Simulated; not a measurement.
# Ab initio melt-quench of Bi7.4O65.4Te27.2 (162 atoms), part 3 of 5

Aim: cool Bi7.4O65.4Te27.2 (162 atoms) from the melt with forces from DFT, and see what structure freezes in.

Kohn-Sham DFT, PBE+D3(BJ), PAW (set soft_2, large core), plane waves.

The cell: 12 Bi, 106 O and 44 Te. The Brillouin zone is sampled at Γ only, in a cell whose shortest periodic width is 14 Å. No spin–orbit coupling is included.

So far, density (g/cm³): step 5 (local order late in the run) 6.03.

## (6) Quench from 1350 to 300 K

The set temperature is lowered linearly, to freeze the liquid.

input.yaml

```yaml
crystal:
  lattice:
    - [13.9311, 0.0, 0.0]
    - [0.0, 13.9311, 0.0]
    - [0.0, 0.0, 13.9311]
  atoms:
    - { symbol: Bi, position: [0.43958, 0.11924, 0.67398] }
    - { symbol: Bi, position: [0.39193, 0.59843, 0.42185] }
    - { symbol: Bi, position: [0.08597, 0.94609, 0.0957] }
    - { symbol: Bi, position: [0.97379, 0.82736, 0.37107] }
    - { symbol: Bi, position: [0.02657, 0.36244, 0.79021] }
    - { symbol: Bi, position: [0.71922, 0.61661, 0.90433] }
    - { symbol: Bi, position: [0.74136, 0.16125, 0.76647] }
    - { symbol: Bi, position: [0.3335, 0.04998, 0.06633] }
    - { symbol: Bi, position: [0.16137, 0.04579, 0.51018] }
    - { symbol: Bi, position: [0.42357, 0.62355, 0.03261] }
    - { symbol: Bi, position: [0.635, 0.51727, 0.41338] }
    - { symbol: Bi, position: [0.89415, 0.57067, 0.32338] }
    - { symbol: O, position: [0.22305, 0.87068, 0.0585] }
    - { symbol: O, position: [0.49846, 0.65885, 0.80209] }
    - { symbol: O, position: [0.13781, 0.14931, 0.67864] }
    - { symbol: O, position: [0.72168, 0.42408, 0.06394] }
    - { symbol: O, position: [0.87813, 0.36832, 0.95825] }
    - { symbol: O, position: [0.5173, 0.88143, 0.86713] }
    - { symbol: O, position: [0.47934, 0.28898, 0.38453] }
    - { symbol: O, position: [0.13182, 0.70214, 0.45339] }
    - { symbol: O, position: [0.26786, 0.5697, 0.51023] }
    - { symbol: O, position: [0.98456, 0.35482, 0.44442] }
    - { symbol: O, position: [0.21636, 0.99009, 0.67612] }
    - { symbol: O, position: [0.10483, 0.74734, 0.08814] }
    - { symbol: O, position: [0.35354, 0.53197, 0.1382] }
    - { symbol: O, position: [0.13357, 0.1039, 0.01603] }
    - { symbol: O, position: [0.34537, 0.30911, 0.66346] }
    - { symbol: O, position: [0.28545, 0.69809, 0.75922] }
    - { symbol: O, position: [0.84183, 0.50861, 0.16891] }
    - { symbol: O, position: [0.19014, 0.85845, 0.33358] }
    - { symbol: O, position: [0.04064, 0.99443, 0.75347] }
    - { symbol: O, position: [0.51114, 0.2651, 0.02907] }
    [... 124 atom lines left out ...]
    - { symbol: Te, position: [0.49707, 0.51462, 0.8247] }
    - { symbol: Te, position: [0.38857, 0.31833, 0.08401] }
    - { symbol: Te, position: [0.90899, 0.93297, 0.64953] }
    - { symbol: Te, position: [0.76052, 0.32423, 0.99581] }
    - { symbol: Te, position: [0.7499, 0.96692, 0.42639] }
    - { symbol: Te, position: [0.88976, 0.28053, 0.21493] }
kpoints:
  mp_grid: { grid: [1, 1, 1] }
hamiltonian:
  xc: pbe
  pseudopotentials: { kind: paw, core: large }
  dispersion: d3bj
scf:
  occupations: { method: fermi_dirac, width: 0.116 }
output:
  forces: true
md:
  timestep: 2
  n_steps: 820
  ensemble: nvt_langevin
  temperature: 1350
  initial_velocities: maxwell_boltzmann
  seed: 4866
  temperature_schedule: [{ n_steps: 820, end_temperature: 300.0 }]
```

Command:

```console
$ dft run input.yaml --threads 32 --pin off --max-ram 92160MiB --backend cuda --events-out ev --progress --plain --runs-dir out --max-vram 78GiB
```

Numbers of over 12 decimals in the logs are rounded to 6 here.

The program printed:

```text
[...]
Crystal: 162 atoms, lattice volume = 2703.686 Å³
Basis set: ecut = 420 eV, 52635 PW (Γ), exchange–correlation on 192×192×192 points (8 copies of the dense FFT grid, shifted against one another)
Bands: 707, of which v1, the nominal top of the filled ones, is band 540 counted from 1 (539 counted from 0)
Symmetry: 1 space group operations
k-points: 1
[...]
SCF iter   1: F=—  HF=-426447.549954 eV  |F-HF|=—  |Δ(HF+E_count)|=         —  Δρ=8.88e-2  dr2=3.50e2  ethr=3.10e-3  ⟨swp⟩=7.0  Hψ=2827  notcnv=0  defer=3
[...]
SCF iter   2: F=—  HF=-426571.552094 eV  |F-HF|=—  |Δ(HF+E_count)|=    1.24e2  Δρ=1.82e-1  dr2=1.36e3  ethr=3.10e-3  ⟨swp⟩=5.0  Hψ=2084  notcnv=0  defer=71  recentre
[...]
SCF iter  19: F=-426374.499414 eV  HF=-426374.499414 eV  |F-HF|=4.42e-9  |Δ(HF+E_count)|=   2.97e-9  Δρ=1.48e-6  dr2=3.69e-8  ethr=9.26e-12  ⟨swp⟩=3.0  Hψ=1742  notcnv=0
SCF 1 converged in 19 iterations: F = -426374.499414 eV  dr2 = 3.69e-8
[...]
md step     0: t =     0.00 fs  T =  1341.7 K (target 1350.0 K)  F+E_penalty+E_count = -426374.49941390 eV  E_kin = 28.094661 eV  (19 SCF iters)
[... from here on, the SCF cycles and remarks between the steps are left out ...]
md step    54: t =   108.00 fs  T =  1405.2 K (target 1281.5 K)  F+E_penalty+E_count = -426379.70303367 eV  E_kin = 29.425865 eV  (9 SCF iters)
md step   117: t =   234.00 fs  T =  1312.9 K (target 1200.8 K)  F+E_penalty+E_count = -426381.41490927 eV  E_kin = 27.492641 eV  (9 SCF iters)
md step   180: t =   360.00 fs  T =  1038.2 K (target 1120.2 K)  F+E_penalty+E_count = -426379.67125380 eV  E_kin = 21.739620 eV  (12 SCF iters)
md step   243: t =   486.00 fs  T =  1060.5 K (target 1039.5 K)  F+E_penalty+E_count = -426381.51008842 eV  E_kin = 22.207951 eV  (9 SCF iters)
md step   306: t =   612.00 fs  T =  1117.0 K (target 958.8 K)  F+E_penalty+E_count = -426383.45968072 eV  E_kin = 23.390482 eV  (9 SCF iters)
md step   369: t =   738.00 fs  T =  1128.6 K (target 878.1 K)  F+E_penalty+E_count = -426385.06204448 eV  E_kin = 23.632751 eV  (9 SCF iters)
md step   432: t =   864.00 fs  T =   937.1 K (target 797.5 K)  F+E_penalty+E_count = -426387.19882613 eV  E_kin = 19.623693 eV  (12 SCF iters)
md step   495: t =   990.00 fs  T =   723.4 K (target 716.8 K)  F+E_penalty+E_count = -426389.30809349 eV  E_kin = 15.148633 eV  (10 SCF iters)
md step   558: t =  1116.00 fs  T =   643.9 K (target 636.1 K)  F+E_penalty+E_count = -426392.58773891 eV  E_kin = 13.482885 eV  (8 SCF iters)
md step   621: t =  1242.00 fs  T =   592.4 K (target 555.5 K)  F+E_penalty+E_count = -426396.62201182 eV  E_kin = 12.405497 eV  (8 SCF iters)
md step   657: t =  1314.00 fs  T =   534.2 K (target 509.4 K)  F+E_penalty+E_count = -426396.72404999 eV  E_kin = 11.186905 eV  (8 SCF iters)
md step   666: t =  1332.00 fs  T =   539.0 K (target 497.8 K)  F+E_penalty+E_count = -426397.80918915 eV  E_kin = 11.285771 eV  (8 SCF iters)
md step   675: t =  1350.00 fs  T =   548.3 K (target 486.3 K)  F+E_penalty+E_count = -426398.22047567 eV  E_kin = 11.481163 eV  (8 SCF iters)
md step   684: t =  1368.00 fs  T =   505.0 K (target 474.8 K)  F+E_penalty+E_count = -426398.01908903 eV  E_kin = 10.574098 eV  (8 SCF iters)
md step   693: t =  1386.00 fs  T =   519.1 K (target 463.3 K)  F+E_penalty+E_count = -426398.97676515 eV  E_kin = 10.870232 eV  (8 SCF iters)
md step   702: t =  1404.00 fs  T =   520.8 K (target 451.7 K)  F+E_penalty+E_count = -426399.97037888 eV  E_kin = 10.905495 eV  (8 SCF iters)
md step   711: t =  1422.00 fs  T =   486.3 K (target 440.2 K)  F+E_penalty+E_count = -426399.91583981 eV  E_kin = 10.182505 eV  (8 SCF iters)
md step   720: t =  1440.00 fs  T =   469.8 K (target 428.7 K)  F+E_penalty+E_count = -426399.69942889 eV  E_kin = 9.837580 eV  (10 SCF iters)
md step   729: t =  1458.00 fs  T =   464.5 K (target 417.2 K)  F+E_penalty+E_count = -426399.12474261 eV  E_kin = 9.727103 eV  (8 SCF iters)
md step   738: t =  1476.00 fs  T =   491.9 K (target 405.6 K)  F+E_penalty+E_count = -426400.62833401 eV  E_kin = 10.301014 eV  (8 SCF iters)
md step   747: t =  1494.00 fs  T =   487.0 K (target 394.1 K)  F+E_penalty+E_count = -426400.98806581 eV  E_kin = 10.198317 eV  (8 SCF iters)
md step   756: t =  1512.00 fs  T =   453.4 K (target 382.6 K)  F+E_penalty+E_count = -426400.49483399 eV  E_kin = 9.494921 eV  (8 SCF iters)
md step   765: t =  1530.00 fs  T =   425.3 K (target 371.1 K)  F+E_penalty+E_count = -426400.78867403 eV  E_kin = 8.906138 eV  (8 SCF iters)
md step   774: t =  1548.00 fs  T =   452.6 K (target 359.5 K)  F+E_penalty+E_count = -426401.13501219 eV  E_kin = 9.477537 eV  (8 SCF iters)
md step   783: t =  1566.00 fs  T =   403.7 K (target 348.0 K)  F+E_penalty+E_count = -426400.62867938 eV  E_kin = 8.453064 eV  (8 SCF iters)
md step   792: t =  1584.00 fs  T =   416.4 K (target 336.5 K)  F+E_penalty+E_count = -426401.68543915 eV  E_kin = 8.719573 eV  (8 SCF iters)
md step   801: t =  1602.00 fs  T =   427.5 K (target 325.0 K)  F+E_penalty+E_count = -426402.43899398 eV  E_kin = 8.952457 eV  (8 SCF iters)
md step   810: t =  1620.00 fs  T =   384.4 K (target 313.4 K)  F+E_penalty+E_count = -426402.35943480 eV  E_kin = 8.049365 eV  (10 SCF iters)
md step   819: t =  1638.00 fs  T =   360.2 K (target 301.9 K)  F+E_penalty+E_count = -426402.89507966 eV  E_kin = 7.542403 eV  (8 SCF iters)
md step   820: t =  1640.00 fs  T =   368.0 K (target 300.6 K)  F+E_penalty+E_count = -426402.94162102 eV  E_kin = 7.706284 eV  (10 SCF iters)
SCF converged after 10 iterations
Free energy (F): -426402.941621 eV
[...]
Internal energy: -426402.936309 eV  (E = F + TS)
E sigma→0 (E₀):  -426402.938965 eV
Entropy (-TS):   -0.005312 eV (-0.033 meV/atom)
Fermi energy:    6.959609 eV
[...]
--- Forces (eV/Å), atoms counted from 1 ---
[... 162 lines of forces left out ...]
  max |Σ_I F_I| component: 1.02e-4 eV/Å
--- MD trajectory: 820 steps, t = 0.0 → 1640.0 fs ---
[...]
```

Wall time 9.7 min (1 × NVIDIA GB200 with 32 threads of Arm Neoverse V2, shared host); peak memory 1.9 GiB; 38 min of CPU time.

That memory is the host's.

The trajectory, sampled:

| time (fs) | T (K) | potential (meV/atom) |
| --- | --- | --- |
| 0.0 | 1342 | 0.0 |
| 108.0 | 1405 | -32.1 |
| 234.0 | 1313 | -42.7 |
| 342.0 | 1156 | -42.7 |
| 450.0 | 1067 | -42.3 |
| 546.0 | 1066 | -38.5 |
| 666.0 | 1082 | -60.0 |
| 774.0 | 968 | -47.9 |
| 882.0 | 863 | -78.3 |
| 990.0 | 723 | -91.4 |
| 1098.0 | 678 | -117.2 |
| 1206.0 | 597 | -134.2 |
| 1314.0 | 534 | -137.2 |
| 1422.0 | 486 | -156.9 |
| 1548.0 | 453 | -164.4 |
| 1640.0 | 368 | -175.6 |

Mean square displacement at the end: Bi 0.29 Å², O 1.4 Å², Te 0.52 Å².

Potential energy along the quench, in blocks of steps:

| from (ps) | to (ps) | mean T (K) | potential energy (meV/atom, from the first step) |
| --- | --- | --- | --- |
| 0.00 | 0.11 | 1369 | -15.7 |
| 0.13 | 0.23 | 1235 | -23.7 |
| 0.25 | 0.36 | 1160 | -33.7 |
| 0.38 | 0.49 | 1122 | -46.5 |
| 0.50 | 0.59 | 1078 | -43.8 |
| 0.61 | 0.72 | 1081 | -56.5 |
| 0.74 | 0.85 | 1017 | -61.8 |
| 0.86 | 0.97 | 880 | -86.2 |
| 0.99 | 1.09 | 742 | -110.1 |
| 1.10 | 1.21 | 653 | -125.2 |
| 1.22 | 1.33 | 589 | -140.0 |
| 1.35 | 1.44 | 508 | -152.1 |
| 1.46 | 1.55 | 462 | -160.7 |
| 1.57 | 1.64 | 393 | -170.7 |

The set temperature runs from 1350 K to 300 K at 640 K/ps. The potential energy falls by 155 meV/atom from the first block (1369 K) to the last (393 K); harmonic vibrations alone would give 126 meV/atom, and the rest comes from structural change and anharmonicity.

## (7) Held at 300 K

A hold at room temperature samples the structure of the quenched cell.

input.yaml

```yaml
crystal:
  lattice:
    - [13.9311, 0.0, 0.0]
    - [0.0, 13.9311, 0.0]
    - [0.0, 0.0, 13.9311]
  atoms:
    - { symbol: Bi, position: [0.40919, 0.14294, 0.70162] }
    - { symbol: Bi, position: [0.37215, 0.64346, 0.45913] }
    - { symbol: Bi, position: [0.09073, 0.95643, 0.13109] }
    - { symbol: Bi, position: [0.96963, 0.81788, 0.41214] }
    - { symbol: Bi, position: [0.96592, 0.3418, 0.83951] }
    - { symbol: Bi, position: [0.75013, 0.63055, 0.92596] }
    - { symbol: Bi, position: [0.78773, 0.12963, 0.80862] }
    - { symbol: Bi, position: [0.34774, 0.05961, 0.08241] }
    - { symbol: Bi, position: [0.17694, 0.06611, 0.55364] }
    - { symbol: Bi, position: [0.44702, 0.6587, 0.05378] }
    - { symbol: Bi, position: [0.62699, 0.52873, 0.42481] }
    - { symbol: Bi, position: [0.88803, 0.5669, 0.33353] }
    - { symbol: O, position: [0.22606, 0.92013, 0.0667] }
    - { symbol: O, position: [0.43355, 0.62506, 0.85691] }
    - { symbol: O, position: [0.05583, 0.10212, 0.66551] }
    - { symbol: O, position: [0.77819, 0.48913, 0.04429] }
    - { symbol: O, position: [0.88929, 0.36259, 0.98936] }
    - { symbol: O, position: [0.52307, 0.81422, 0.89794] }
    - { symbol: O, position: [0.50306, 0.2694, 0.3646] }
    - { symbol: O, position: [0.11549, 0.77299, 0.43247] }
    - { symbol: O, position: [0.22392, 0.57888, 0.45993] }
    - { symbol: O, position: [0.96459, 0.32599, 0.36467] }
    - { symbol: O, position: [0.17451, 0.98706, 0.71989] }
    - { symbol: O, position: [0.08878, 0.80437, 0.19478] }
    - { symbol: O, position: [0.37429, 0.56159, 0.14721] }
    - { symbol: O, position: [0.14664, 0.11016, 0.0828] }
    - { symbol: O, position: [0.35395, 0.30916, 0.68817] }
    - { symbol: O, position: [0.28936, 0.68968, 0.71878] }
    - { symbol: O, position: [0.84007, 0.60526, 0.17464] }
    - { symbol: O, position: [0.28745, 0.88503, 0.36111] }
    - { symbol: O, position: [0.97392, 0.9683, 0.77464] }
    - { symbol: O, position: [0.50325, 0.34845, 0.98707] }
    [... 124 atom lines left out ...]
    - { symbol: Te, position: [0.50247, 0.46676, 0.90947] }
    - { symbol: Te, position: [0.39616, 0.34363, 0.07685] }
    - { symbol: Te, position: [0.8612, 0.92862, 0.65688] }
    - { symbol: Te, position: [0.75384, 0.35056, 0.99454] }
    - { symbol: Te, position: [0.71557, 0.98626, 0.44711] }
    - { symbol: Te, position: [0.87299, 0.3076, 0.224] }
kpoints:
  mp_grid: { grid: [1, 1, 1] }
hamiltonian:
  xc: pbe
  pseudopotentials: { kind: paw, core: large }
  dispersion: d3bj
scf:
  occupations: { method: fermi_dirac, width: 0.05 }
output:
  forces: true
md:
  timestep: 2
  n_steps: 800
  ensemble: nvt_nose_hoover
  temperature: 300
  initial_velocities: maxwell_boltzmann
  seed: 5625
```

The program printed:

```text
[...]
Crystal: 162 atoms, lattice volume = 2703.686 Å³
Basis set: ecut = 420 eV, 52635 PW (Γ), exchange–correlation on 192×192×192 points (8 copies of the dense FFT grid, shifted against one another)
Bands: 702, of which v1, the nominal top of the filled ones, is band 540 counted from 1 (539 counted from 0)
Symmetry: 1 space group operations
k-points: 1
[...]
SCF iter   1: F=—  HF=-426470.687419 eV  |F-HF|=—  |Δ(HF+E_count)|=         —  Δρ=8.54e-2  dr2=2.55e2  ethr=3.10e-3  ⟨swp⟩=6.0  Hψ=2797  notcnv=0
[...]
SCF iter   2: F=—  HF=-426410.707469 eV  |F-HF|=—  |Δ(HF+E_count)|=    6.00e1  Δρ=4.31e-2  dr2=3.24e1  ethr=3.10e-3  ⟨swp⟩=3.0  Hψ=1395  notcnv=0  defer=138
[...]
SCF iter  15: F=-426402.941754 eV  HF=-426402.941754 eV  |F-HF|=9.84e-9  |Δ(HF+E_count)|=   6.91e-8  Δρ=1.43e-6  dr2=5.66e-8  ethr=9.26e-12  ⟨swp⟩=4.0  Hψ=2043  notcnv=0
SCF 1 converged in 15 iterations: F = -426402.941754 eV  dr2 = 5.66e-8
[...]
md step     0: t =     0.00 fs  T =   300.0 K  F+E_penalty+E_count = -426402.94175380 eV  E_kin = 6.243258 eV  conserved = -426396.69849586 eV  (15 SCF iters)
[... from here on, the SCF cycles and remarks between the steps are left out ...]
md step    72: t =   144.00 fs  T =   335.3 K  F+E_penalty+E_count = -426404.78157442 eV  E_kin = 6.978596 eV  conserved = -426396.70119589 eV  (4 SCF iters)
md step   153: t =   306.00 fs  T =   325.7 K  F+E_penalty+E_count = -426405.88025192 eV  E_kin = 6.779032 eV  conserved = -426396.70748156 eV  (4 SCF iters)
md step   234: t =   468.00 fs  T =   270.0 K  F+E_penalty+E_count = -426405.57170574 eV  E_kin = 5.618407 eV  conserved = -426396.70565597 eV  (5 SCF iters)
md step   315: t =   630.00 fs  T =   314.4 K  F+E_penalty+E_count = -426406.92545555 eV  E_kin = 6.543584 eV  conserved = -426396.70920815 eV  (5 SCF iters)
md step   396: t =   792.00 fs  T =   301.3 K  F+E_penalty+E_count = -426407.81135413 eV  E_kin = 6.271216 eV  conserved = -426396.70923213 eV  (5 SCF iters)
md step   477: t =   954.00 fs  T =   248.2 K  F+E_penalty+E_count = -426406.62180299 eV  E_kin = 5.165021 eV  conserved = -426396.70908002 eV  (5 SCF iters)
md step   558: t =  1116.00 fs  T =   275.6 K  F+E_penalty+E_count = -426406.15810372 eV  E_kin = 5.735453 eV  conserved = -426396.70597521 eV  (5 SCF iters)
md step   639: t =  1278.00 fs  T =   333.7 K  F+E_penalty+E_count = -426407.32785315 eV  E_kin = 6.945564 eV  conserved = -426396.70962598 eV  (4 SCF iters)
md step   720: t =  1440.00 fs  T =   264.2 K  F+E_penalty+E_count = -426407.11632989 eV  E_kin = 5.497973 eV  conserved = -426396.70923863 eV  (10 SCF iters)
md step   792: t =  1584.00 fs  T =   293.4 K  F+E_penalty+E_count = -426407.67841884 eV  E_kin = 6.104900 eV  conserved = -426396.71109966 eV  (5 SCF iters)
md step   799: t =  1598.00 fs  T =   292.2 K  F+E_penalty+E_count = -426407.60891493 eV  E_kin = 6.081456 eV  conserved = -426396.70867105 eV  (5 SCF iters)
md step   800: t =  1600.00 fs  T =   292.5 K  F+E_penalty+E_count = -426407.60790527 eV  E_kin = 6.086178 eV  conserved = -426396.70878173 eV  (10 SCF iters)
SCF converged after 10 iterations
Free energy (F): -426407.607905 eV
[...]
Internal energy: -426407.607898 eV  (E = F + TS)
E sigma→0 (E₀):  -426407.607902 eV
Entropy (-TS):   -0.000007 eV (-0.000 meV/atom)
Fermi energy:    7.283609 eV
[...]
--- Forces (eV/Å), atoms counted from 1 ---
[... 162 lines of forces left out ...]
  max |Σ_I F_I| component: 7.87e-5 eV/Å
--- MD trajectory: 800 steps, t = 0.0 → 1600.0 fs ---
[...]
conserved energy: peak-to-peak 2.025e-2 eV (1.250e-4 eV/atom) over 1600.0 fs
```

It took 6.9 min on 1 × NVIDIA GB200 with 32 threads; peak memory 1.5 GiB; 33 min of CPU time.

That memory is the host's.

The trajectory, sampled:

| time (fs) | T (K) | potential (meV/atom) | conserved (meV/atom) |
| --- | --- | --- | --- |
| 0.0 | 300 | 0.0 | 0.00 |
| 108.0 | 328 | -7.5 | -0.02 |
| 216.0 | 318 | -12.7 | -0.02 |
| 324.0 | 292 | -14.8 | -0.03 |
| 432.0 | 315 | -20.7 | -0.04 |
| 532.0 | 306 | -22.4 | -0.06 |
| 630.0 | 314 | -24.6 | -0.07 |
| 738.0 | 334 | -30.6 | -0.08 |
| 864.0 | 264 | -27.1 | -0.07 |
| 972.0 | 250 | -22.1 | -0.06 |
| 1066.0 | 314 | -25.7 | -0.07 |
| 1170.0 | 322 | -24.5 | -0.05 |
| 1278.0 | 334 | -27.1 | -0.07 |
| 1386.0 | 306 | -28.4 | -0.07 |
| 1494.0 | 277 | -28.2 | -0.07 |
| 1600.0 | 292 | -28.8 | -0.06 |

Mean square displacement from the first frame to the last: Bi 0.54 Å², O 0.61 Å², Te 0.27 Å².

The mean square displacement by time lag:

| time lag (fs) | Bi (Å²) | O (Å²) | Te (Å²) |
| --- | --- | --- | --- |
| 2 | 1.7e-5 | 1.8e-4 | 2.6e-5 |
| 34 | 0.00468 | 0.0326 | 0.00664 |
| 68 | 0.0170 | 0.0709 | 0.0218 |
| 100 | 0.0328 | 0.0925 | 0.0383 |
| 134 | 0.0510 | 0.113 | 0.0549 |
| 168 | 0.0687 | 0.133 | 0.0696 |
| 200 | 0.0840 | 0.151 | 0.0817 |
| 234 | 0.0987 | 0.167 | 0.0931 |
| 268 | 0.112 | 0.182 | 0.104 |
| 300 | 0.123 | 0.196 | 0.112 |
| 334 | 0.133 | 0.209 | 0.121 |
| 366 | 0.141 | 0.221 | 0.127 |
| 400 | 0.148 | 0.235 | 0.133 |
| 434 | 0.155 | 0.250 | 0.138 |
| 466 | 0.160 | 0.261 | 0.143 |
| 500 | 0.165 | 0.271 | 0.147 |
| 534 | 0.171 | 0.283 | 0.152 |
| 566 | 0.176 | 0.296 | 0.156 |
| 600 | 0.182 | 0.308 | 0.160 |
| 632 | 0.189 | 0.318 | 0.163 |
| 666 | 0.197 | 0.329 | 0.165 |
| 700 | 0.207 | 0.341 | 0.168 |
| 732 | 0.217 | 0.354 | 0.171 |
| 766 | 0.228 | 0.368 | 0.174 |
| 800 | 0.238 | 0.383 | 0.177 |

The vibrational density of states has structure finer than the step of the table below, so its rows give means over 50 cm⁻¹, whole bins alone (the curve runs from 0 to 1496 cm⁻¹). Peaks (cm⁻¹: height): Bi 52.0: 0.814; O 182.1: 1.45, 273.2: 1.65, 663.5: 0.878; Te 78.1: 1.83.

From 641 steps of 2.0 fs, resolution about 26 cm-1. Table of vibrational density of states by wavenumber; means over each step; values in 1e-3 per cm⁻¹:

| wavenumber (cm⁻¹) | Bi | O | Te |
| --- | --- | --- | --- |
| 50 | 0.739 | 0.654 | 1.54 |
| 100 | 0.485 | 0.954 | 1.60 |
| 150 | 0.208 | 1.24 | 1.00 |
| 200 | 0.0646 | 1.31 | 0.483 |
| 250 | 0.0255 | 1.42 | 0.294 |
| 300 | 0.0133 | 1.22 | 0.175 |
| 350 | 0.0105 | 0.898 | 0.105 |
| 400 | 0.00613 | 0.681 | 0.0566 |
| 450 | 0.00226 | 0.432 | 0.0405 |
| 500 | 0.00109 | 0.388 | 0.0328 |
| 550 | 0.00138 | 0.536 | 0.0474 |
| 600 | 9.6e-4 | 0.518 | 0.0490 |
| 650 | 0.00101 | 0.777 | 0.0690 |
| 700 | 6.6e-4 | 0.730 | 0.0599 |
| 750 | 2.4e-4 | 0.254 | 0.0212 |
| 800 | 8.0e-5 | 0.0583 | 0.00498 |
| 850 | 3.2e-5 | 0.0432 | 0.00101 |
| 900 | 1.8e-5 | 0.0127 | 4.4e-4 |
| 950 | 9.4e-6 | 0.00360 | 2.6e-4 |
| 1000 | 8.3e-6 | 0.00232 | 1.9e-4 |
| 1050 | 5.1e-6 | 0.00182 | 1.6e-4 |
| 1100 | 3.3e-6 | 0.00139 | 1.4e-4 |
| 1150 | 1.9e-6 | 0.00124 | 1.3e-4 |
| 1200 | 1.2e-6 | 0.00109 | 1.4e-4 |
| 1250 | 9.1e-7 | 0.00114 | 1.5e-4 |
| 1300 | 0 | 0.00116 | 1.6e-4 |
| 1350 | 0 | 8.9e-4 | 1.2e-4 |
| 1400 | 0 | 6.2e-4 | 8.0e-5 |
| 1450 | 0 | 3.7e-4 | 4.6e-5 |

Over the second half of 1600 fs the temperature averages 290 K with swings of 20 K r.m.s. The conserved energy stays within 0.12 meV/atom, peak to peak. From first frame to last O has the largest mean square displacement, 0.61 Å² at the end; the farthest move is 2.33 Å. The vibrational density of states (Bi) has its highest peak at 52 cm⁻¹. The run spans 1.60 ps, short against slow rearrangements.

(Continued in part 4 of 5.)

[Logs are printed without paths, hosts, clocks, repeated set-up lines and the standing remarks that a program may print on its own settings, such as how far it seeks lower states.]

[Hosts, paths, dates, database ids (printed as entryN), source tags and the programs' standing remarks are cut or masked in the printed files.]
